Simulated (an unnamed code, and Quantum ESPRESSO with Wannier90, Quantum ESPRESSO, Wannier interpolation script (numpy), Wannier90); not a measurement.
**1 ML V on W(001), 1 substrate layers: Hall conductivities by two programs**

The same cell of 1 ML V on W(001), 1 substrate layers goes through two programs. Which numbers are robust?

Main program and level: unnamed code, and Quantum ESPRESSO with Wannier90; PBE, plane waves, spinors with spin–orbit coupling; Wannier interpolation.

## (1) Starting point

The cell holds 2 atoms: 1 W and 1 V. Cell: a = 3.165 Å, b = 3.165 Å, c = 15.529 Å, α = 90.0°, β = 90.0°, γ = 90.0°. pseudomorphic film on a typed substrate lattice, hard-sphere layer spacings, unrelaxed, 14 A of vacuum. Vacuum lies along c.

 

## (2) The state with spin–orbit coupling, the unnamed code

Without spin–orbit coupling the anomalous Hall conductivity of a collinear magnet vanishes, so the run uses two-component states. It also sets the energy scale for the windows of the Wannier step. With the coupling on, the direction of the moments lowers the symmetry and decides which components may be finite. A path through the zone is solved too, as a test for the model.

Starting order: parallel moments, majority spin along (0.00, 0.00, 1.00).

The input, input.yaml:

```yaml
crystal:
  lattice:
    - [3.16469, 0.0, 0.0]
    - [0.0, 3.16469, 0.0]
    - [0.0, 0.0, 15.529173]
  atoms:
    - { symbol: W, position: [0.0, 0.0, 0.450764], spin: 1.0, spin_axis: [0.0, 0.0, 1.0] }
    - { symbol: V, position: [0.5, 0.5, 0.549236], spin: 1.5, spin_axis: [0.0, 0.0, 1.0] }
kpoints:
  mp_grid: { grid: [7, 7, 1] }
  band_path:
    path: [[0.0, 0.0, 0.0], [0.0, 0.5, 0.0], [0.5, 0.5, 0.0], [0.0, 0.0, 0.0]]
    npoints: 15
scf:
  occupations: { method: fermi_dirac, width: 0.05 }
  n_extra_bands: 27
  max_iter: 120
hamiltonian:
  xc: pbe
  pseudopotentials: { kind: nc_fr }
magnetization:
  noncollinear: true
  spin_orbit: true
basis:
  ecutwfc: 910.0
output:
  write_bands: true
  eigenvalues: true
checkpoint:
  write: ck
```

The run is started by

```sh
> dft run input.yaml --threads 2 --pin off --max-ram 6144MiB --backend cpu --events-out ev --progress --plain --runs-dir out
```

Numbers of over 12 decimals in the logs are rounded to 6 here.

Output:

```text
Warning: basis.ecutwfc = 910 eV is below the records' recommended 1142.878222 eV, and the density's cutoff is lower with it unless basis.ecutrho_ratio is high enough to keep the records' density cutoff: compare with a run at a higher cutoff
scf.n_extra_bands = 27 over 27 filled bands (N_el = 27.0): the run solves 54 bands
Engine: dft, aarch64-unknown-linux-gnu
Pseudopotentials: kind: nc_fr
[...]
k-point 0: bands = [... 23 lower, 0.2725, 0.4985, 0.5920, 0.9171, 0.9983, 1.1710, 1.4066, 1.4672, ... 23 higher]
  k-point 1: bands = [... 23 lower, 0.1457, 0.4508, 0.6948, 0.8362, 0.9176, 1.1431, 1.3159, 1.4882, ... 23 higher]
  k-point 2: bands = [... 23 lower, -0.0073, 0.1645, 0.3355, 0.5360, 0.8912, 0.9829, 1.4933, 1.5942, ... 23 higher]
  k-point 9: bands = [... 23 lower, -0.7135, 0.8694, 1.0820, 1.4606, 1.7479, 1.9089, 2.1234, 2.7195, ... 23 higher]
[key lines of the parts left out:]
SCF converged after 31 iterations
Magnetization: |M| = 0.8890 μB,  M = (-0.0000, +0.0000, +0.8890) μB
Free energy (F): -4072.044049 eV
Fermi energy:    0.850047 eV
```

The job ended after 2.7 min (2 threads of Arm Neoverse V2, shared host; peak memory 1.5 GiB).

Read from the output:

```yaml
fermi_energy: 0.8500 eV
magnetization: 0.8890 μB
```

The run ends ferrimagnetic; some typed moments changed sign, turned or fell under 0.15 μB.

The cutoff lies under the one recommended for these potentials, to save time; total energies need not be converged at it.

## (3) Wannier functions

The dense sums are done on a tight-binding model made from this coarse mesh. The frozen window covers the Fermi energy, where the model has to be best; the outer window reaches high to give the trial orbitals states to project on.

Trial orbitals: W 6s, W 6p, W 5d, V 4s, V 4p and V 3d (36 spinor functions). The windows are counted from the Fermi energy of the run before: outer to 38.0 eV above it, frozen to 3.0 eV.

input.yaml, the sections that differ from step 2:

```yaml
kpoints:
  mp_grid: { grid: [7, 7, 1] }
checkpoint:
  read: ck
  post_process_only: true
output:
  wannier:
    kmesh: [4, 4, 1]
    projections:
      - { species: W, l: s, shell: 6 }
      - { species: W, l: p, shell: 6 }
      - { species: W, l: d, shell: 5 }
      - { species: V, l: s, shell: 4 }
      - { species: V, l: p, shell: 4 }
      - { species: V, l: d, shell: 3 }
    seedname: w
    disentanglement:
      window: [-5.17, 38.85]
      frozen_window: [-5.17, 3.85]
      conv_tol: 1.0e-07
      mix: 1.0
    minimise: true
    conv_tol: 1.0e-05
    max_iter: 1500
    write_tb: true
    ahc: { kmesh: [16, 16, 1], sigma_tolerance_s_per_cm: 10.0 }
# crystal, scf, hamiltonian, magnetization, basis: as in step 2
```

Output:

```text
[...]
W: the file doesn't list 6p, so it is added from the neutral free atom
V: the file doesn't list 4p, so it is added from the neutral free atom
[...]
Crystal: 2 atoms, lattice volume = 155.529 Å³
Basis set: ecut = 910 eV, 9637 PW (Γ)
Bands: 54, of which v1, the nominal top of the filled ones, is band 27 counted from 1 (26 counted from 0)
Symmetry: 4 space group operations + 4 with time reversal
[...]
WARN: <dir> 500 periodic images of 450 elements of H(R) lie 4.88e-4 to 1.95e-3 Å beyond their element's nearest image, near the 9.77e-4 Å window within which an element is shared among its images; whether they share it moves the interpolated H(k) by 1.7e-1 eV (Frobenius norm, root mean square over the Brillouin zone); at the model's own mesh points H(k) does not change
[key lines of the parts left out:]
Magnetization: |M| = 0.8890 μB,  M = (+0.0000, +0.0000, +0.8890) μB
Free energy (F): -4072.044049 eV
Fermi energy:    0.850047 eV
```

The job ended after 8.2 min (2 threads; peak memory 2.8 GiB; 16 min of CPU time).

This step gave:

* gauge-invariant spread: 33.67 Å²
* total spread: 39.26 Å²
* line searches of the spread: 104
* subspace iterations: 1673
* mean miss of frozen states between mesh points: 0.01245 eV

## (4) Berry-phase sums

Now the model is summed over the zone. Several meshes show the convergence; the finer ones use the symmetry of the state to skip equivalent points.

A script picks the subspace from the projections, lowers the spread by a short descent, and takes spin and orbital operators from the orthonormalised projections. Pairs of states closer than 0.02 eV are damped in the spin and orbital sums (the key broadening serves the optics alone). Meshes are rounded to multiples of the Wannier mesh, and the results are averaged over the point group, which imposes its zeros and equalities. The tops of the windows are set anew from the energies on the Wannier mesh. The cell holds 15.5 Å along the normal, vacuum included. Logs give S/cm of that cell; tables and results give the sheet's conductance, and components with a current or field along the normal have no meaning. The axis is that of the majority spin, which the programs print as a positive magnetization.

The input, berry.in:

```
seed = w
model = projections
fermi_energy = 0.85005
temperature = 300
threads = 2
electrons = 11
moments = 0.000 -0.000 -0.687  -0.000 0.000 1.589
meshes = 52 52 1  112 112 1  164 164 1
reduce_mesh = true
outer_window = -5.17 38.40
frozen_window = -5.17 3.85
subspace_iterations = 15
spread_steps = 150
start = atomic
broadening = 0.1
plane = -0.5 -0.5 -0.0  1 0 0  0 1 0
plane_points = 61
node_window = 0.2
node_mesh = 14
tight_binding_limit = true
bands_file = bands.tsv
path = 0 0 0  0 0.5 0  0.5 0.5 0  0 0 0
check_window = 1.5
```

The run is started by

```sh
> python berry.py berry.in
```

Output:

```text
Wannier interpolation of Berry-phase quantities

 bands 218, functions 36, k-points 16 (4 4 1), neighbours 6
 states in the outer window: 160 to 200; frozen: 19 to 23
 subspace: Omega_I = 34.8508 A^2 after 15 iterations; least singular value of the projections 1.07e-01; spread descent 45 steps; share on the trial orbitals 0.9579
 total spread 48.8228 A^2
   n      centre (A)                     spread (A^2)
   1    0.0000    0.0000    7.7560     1.3773
   2    0.0000    0.0000    7.7503     1.2752
   3    0.0000    0.0000    5.6738     1.6614
   4    0.0000    0.0000    5.6976     1.6090
   5    0.0000    0.0000    6.4470     1.8624
   6    0.0000    0.0000    6.4396     1.8282
[...]
sums are averaged over 8 operations of the point group (4 with time reversal)
 Fermi level of the model for 11 electrons at 300 K: 0.7908 eV (-59 meV from the typed one)

 bands on the path within 1.5 eV of the Fermi level: miss against the run's own, r.m.s. 30.8 meV, largest 158 meV (929 levels)
 model ready after 7 s

 anomalous Hall conductivity at the Fermi level (S/cm)
   mesh            T = 0: yz          zx          xy    |  T: yz          zx          xy       seconds   points summed
   52   52    1          0.0         0.0        10.8  |         0.0         0.0         4.6       3.2      2704
  112  112    1          0.0         0.0      -207.7  |         0.0         0.0       -62.5       2.3      1920
  164  164    1          0.0         0.0      -193.6  |         0.0         0.0       -64.2       4.3      3696
 mesh 52 52 1: spin Hall z:xy x:yz y:zx     -11.5      -9.1    -111.1; orbital     881.5      27.9     479.2; Nernst   0.000   0.000   0.044
 mesh 112 112 1: spin Hall z:xy x:yz y:zx      28.1      -8.7    -111.9; orbital     822.7      28.1     498.5; Nernst   0.000   0.000  -0.345
 mesh 164 164 1: spin Hall z:xy x:yz y:zx      27.9      -8.7    -112.5; orbital     822.6      28.1     498.2; Nernst   0.000   0.000  -0.295
 without the off-diagonal position elements, mesh 112 112 1, at T:         0.0         0.0       -61.9
 largest part removed by the averaging on the shifted mesh 52 52 1 (noise of model and mesh): ahc 2, shc 19, ohc 58

 at the Fermi level, T = 300 K: states below 11.000, density of states 2.801 /eV a cell
 anomalous Nernst conductivity yz zx xy (A/(m K)):     0.000     0.000    -0.295
 plasma energies xx yy zz (eV):    2.613    2.613    0.000
 spin moment of the model (muB):    0.000    0.000    0.895
 orbital moment about the atoms (muB):   0.0000   0.0000  -0.0182
 spin Hall conductivity ((hbar/e) S/cm); rows current, columns field
   x         0.0        0.0        0.0
             0.0        0.0       -8.7
             0.0      112.5        0.0
   y         0.0        0.0        8.7
             0.0        0.0        0.0
          -112.5        0.0        0.0
   z         0.0       27.9        0.0
           -27.9        0.0        0.0
             0.0        0.0        0.0
 orbital (atom-centred) Hall conductivity ((hbar/e) S/cm); rows current, columns field
   x         0.0        0.0        0.0
             0.0        0.0       28.1
             0.0     -498.2        0.0
   y         0.0        0.0      -28.1
             0.0        0.0        0.0
           498.2        0.0        0.0
   z         0.0      822.6        0.0
          -822.6        0.0        0.0
             0.0        0.0        0.0
 Berry curvature dipole D_ab:   0.0000  -0.0109   0.0000   0.0109   0.0000   0.0000   0.0000   0.0000   0.0000

[...]
curvature map on 61 x 61 points: largest |Omega| x y z (A^2)       26.6       26.6      476.2

 touching points of neighbouring bands within 0.2 eV: 0 found (0 s; the search isn't exhaustive)
    k (fractional)              lower band  E-EF (eV)  Chern number

 done after 21 s
```

Elapsed: 22 s, on 2 threads; peak memory 0.39 GiB.

Counting electrons on the dense mesh moves the Fermi energy by -59 meV from the typed one; the mesh and smearing of the self-consistent run and the miss of the model all enter. All sums of the script use the moved value.

The model follows the run's bands within 1.5 eV of the Fermi energy to 31 meV r.m.s. and 158 meV at worst, inside the 50 and 400 meV that were set as limits.

On the meshes from coarse to fine the Hall conductance at 300 K reads 0.018, -0.250 and -0.257 e²/h. The last step changes it by about 3 %.

On the meshes from coarse to fine the spin Hall component z:xy at 300 K reads -0.046, 0.113 and 0.112 (hbar/e) e²/h. The value is small, and the last step changes it by about 8.0e-4.

T = 300 K, mesh [164, 164, 1]. The anomalous Hall conductivity, xy by shift of the Fermi energy, zero at the neutral filling:

```
shift of the Fermi energy (eV)  anomalous Hall conductivity, xy (e²/h)
                         -1.50                                   0.201
                         -1.40                                   0.615
                         -1.35                                   0.303
                         -1.25                                  -0.131
                         -1.20                                  -0.177
                         -1.10                                   0.158
                         -1.00                                   0.547
                         -0.95                                   0.922
                         -0.85                                  -0.846
                         -0.75                                   -1.19
                         -0.70                                   -1.36
                         -0.60                                  -0.155
                         -0.55                                   0.499
                         -0.45                                    1.04
                         -0.35                                  -0.361
                         -0.30                                   -1.26
                         -0.20                                  -0.332
                         -0.10                                   0.194
                         -0.05                                  -0.033
                          0.00                                  -0.257
                          0.05                                   0.013
                          0.10                                   0.134
                          0.20                                   0.744
                          0.30                                    1.15
                          0.35                                   0.942
                          0.45                                    1.01
                          0.55                                    2.47
                          0.60                                    2.72
                          0.70                                    1.18
                          0.75                                   0.815
                          0.85                                  -0.175
                          0.95                                   0.146
                          1.00                                   0.148
                          1.10                                  -0.099
                          1.20                                  -0.728
                          1.25                                  -0.565
                          1.35                                  -0.063
                          1.40                                   0.097
                          1.50                                   0.291
```

T = 300 K, mesh [164, 164, 1]. The spin Hall conductivity, z:xy by shift of the Fermi energy, zero at the neutral filling:

shift of the Fermi energy (eV), spin Hall conductivity, z:xy ((hbar/e) e²/h) and a bar from the least value:
```
    -1.50       1.38 ############################
    -1.40       1.06 ########################
    -1.30       0.41 ################
    -1.20       0.05 ###########
    -1.10      -0.15 #########
    -1.00       0.15 #############
    -0.90       0.77 ####################
    -0.80       0.72 ####################
    -0.65      -0.08 ##########
    -0.55      -0.42 ######
    -0.45      -0.86 
    -0.35      -0.55 ####
    -0.25      -0.02 ###########
    -0.15      -0.32 #######
    -0.05      -0.02 ###########
     0.00       0.11 ############
     0.05      -0.16 #########
     0.15      -0.29 #######
     0.25      -0.18 ########
     0.35       0.69 ###################
     0.45       1.53 ##############################
     0.55       1.43 #############################
     0.65       1.07 ########################
     0.80       0.87 ######################
     0.90      -0.36 ######
     1.00      -0.27 #######
     1.10      -0.14 #########
     1.20      -0.05 ##########
     1.30      -0.12 #########
     1.40      -0.29 #######
     1.50       0.17 #############
```

## (5) The state with spin–orbit coupling, Quantum ESPRESSO

The second program starts from the same cell and the same pattern of moments (typed as fractions of the valence charge, somewhat larger).

Starting order: parallel moments, majority spin along (0.00, 0.00, 1.00).

The input, scf.in:

```
&control
  calculation = 'scf', prefix = 'w', outdir = './tmp', pseudo_dir = './pseudo'
/
&system
  ibrav = 0, nat = 2, ntyp = 2
  ecutwfc = 71
  occupations = 'smearing', smearing = 'fd', degauss = 0.003675
  nbnd = 55
  noncolin = .true., lspinorb = .true.
  starting_magnetization(1) = 0.107, angle1(1) = 0.0000, angle2(1) = 0.0000
  starting_magnetization(2) = 0.173, angle1(2) = 0.0000, angle2(2) = 0.0000
/
&electrons
  conv_thr = 1e-09, mixing_beta = 0.4, mixing_mode = 'plain', electron_maxstep = 100
/
CELL_PARAMETERS angstrom
 3.16469000 0.00000000 0.00000000
 0.00000000 3.16469000 0.00000000
 0.00000000 0.00000000 15.52917300
ATOMIC_SPECIES
 W 1.0 W.upf
 V 1.0 V.upf
ATOMIC_POSITIONS crystal
 W 0.00000000 0.00000000 0.45076400
 V 0.50000000 0.50000000 0.54923600
K_POINTS automatic
 7 7 1 0 0 0
```

The run is started by

```sh
> OMP_NUM_THREADS=1 mpirun -n 2 pw.x -nk 2 -in scf.in > scf.out
```

Output:

```text
[excerpt: banner, timings and solver notes left out]
Program PWSCF v.7.5 starts
     bravais-lattice index     =            0
     lattice parameter (alat)  =       5.9804  a.u.
     unit-cell volume          =    1049.5600 (a.u.)^3
     number of atoms/cell      =            2
     number of atomic types    =            2
     number of electrons       =        27.00
     number of Kohn-Sham states=           55
[...]
Called by *egterg:
     Called by h_psi:
     General routines
     Parallel routines
=------------------------------------------------------------------------------=
   JOB DONE.
=------------------------------------------------------------------------------=
=------------------------------------------------------------------------------=
   JOB DONE.
=------------------------------------------------------------------------------=
[key lines of the parts left out:]
total magnetization       =     0.00     0.00     0.90 Bohr mag/cell
!    total energy              =    -299.29154575 Ry
the Fermi energy is     0.8505 ev
convergence has been achieved in  57 iterations
```

Read from the output:

```
Fermi energy           : 0.8505 eV
magnetization          : 0, 0, 0.9 μB
absolute magnetization : 3.31 μB
```

The run ends ferrimagnetic; some typed moments changed sign, turned or fell under 0.15 μB.

## (6) States on the Wannier mesh

This interface needs every point of a uniform mesh, without symmetry, and many empty states for the outer window.

The input, nscf.in:

```
&control
  calculation = 'nscf', prefix = 'w', outdir = './tmp', pseudo_dir = './pseudo', verbosity = 'low'
/
&system
  ibrav = 0, nat = 2, ntyp = 2
  ecutwfc = 71
  occupations = 'smearing', smearing = 'fd', degauss = 0.003675
  nbnd = 176
  noncolin = .true., lspinorb = .true.
  starting_magnetization(1) = 0.107, angle1(1) = 0.0000, angle2(1) = 0.0000
  starting_magnetization(2) = 0.173, angle1(2) = 0.0000, angle2(2) = 0.0000
  nosym = .true., noinv = .true.
/
&electrons
  conv_thr = 1e-09, mixing_beta = 0.4, mixing_mode = 'plain', electron_maxstep = 100, diago_full_acc = .true.
/
CELL_PARAMETERS angstrom
 3.16469000 0.00000000 0.00000000
 0.00000000 3.16469000 0.00000000
 0.00000000 0.00000000 15.52917300
ATOMIC_SPECIES
 W 1.0 W.upf
 V 1.0 V.upf
ATOMIC_POSITIONS crystal
 W 0.00000000 0.00000000 0.45076400
 V 0.50000000 0.50000000 0.54923600
K_POINTS crystal
16
 0.0000000000 0.0000000000 0.0000000000 0.06250000
 0.0000000000 0.2500000000 0.0000000000 0.06250000
 0.0000000000 0.5000000000 0.0000000000 0.06250000
 ... (the rest of the uniform mesh)
```

The run is started by

```sh
> OMP_NUM_THREADS=1 mpirun -n 2 pw.x -nk 2 -in nscf.in > nscf.out
```

Output:

```text
[excerpt: banner, timings and solver notes left out]
[banner, memory and clock lines left out]
     bravais-lattice index     =            0
     lattice parameter (alat)  =       5.9804  a.u.
     unit-cell volume          =    1049.5600 (a.u.)^3
     number of atoms/cell      =            2
     number of atomic types    =            2
     number of electrons       =        27.00
     number of Kohn-Sham states=          176
     kinetic-energy cutoff     =      71.0000  Ry
     charge density cutoff     =     284.0000  Ry
[...]
28.6673  28.7220  28.9531  29.0623  29.2959  29.4496  29.5206  29.6194
    29.6725  29.6941  30.5641  30.6735  30.7530  30.7716  31.1057  31.1821
    31.2276  31.2601  31.4784  31.5899  31.6317  31.6660  31.8116  31.8546
    32.0039  32.4490  32.4611  32.5781  32.6605  32.7174  33.0539  33.2505
    33.4867  33.5654  33.6570  33.8138  34.4055  34.4350  34.5150  34.5419
     the Fermi energy is     0.8975 ev
     (compare with:     0.8505 eV, computed in scf)
     XML data file, pseudopotentials, collected wavefunctions
```

(Part 1 of 2 ends here.)

[Logs and program files are shortened in this print: banners, set-up blocks, solver, clock and traceback lines can be left out without a mark of their own.]

[Logs are printed without paths, hosts, clocks, repeated set-up lines and the standing remarks that a program may print on its own settings, such as how far it seeks lower states.]

[Hosts, paths, dates, database ids (printed as entryN), source tags and the programs' standing remarks are cut or masked in the printed files.]

[Where a cell is said to come from a database of computed structures, the database is the Materials Project.]

[Lattice constants of own cells that a recipe calls measured were typed without a cited source.]
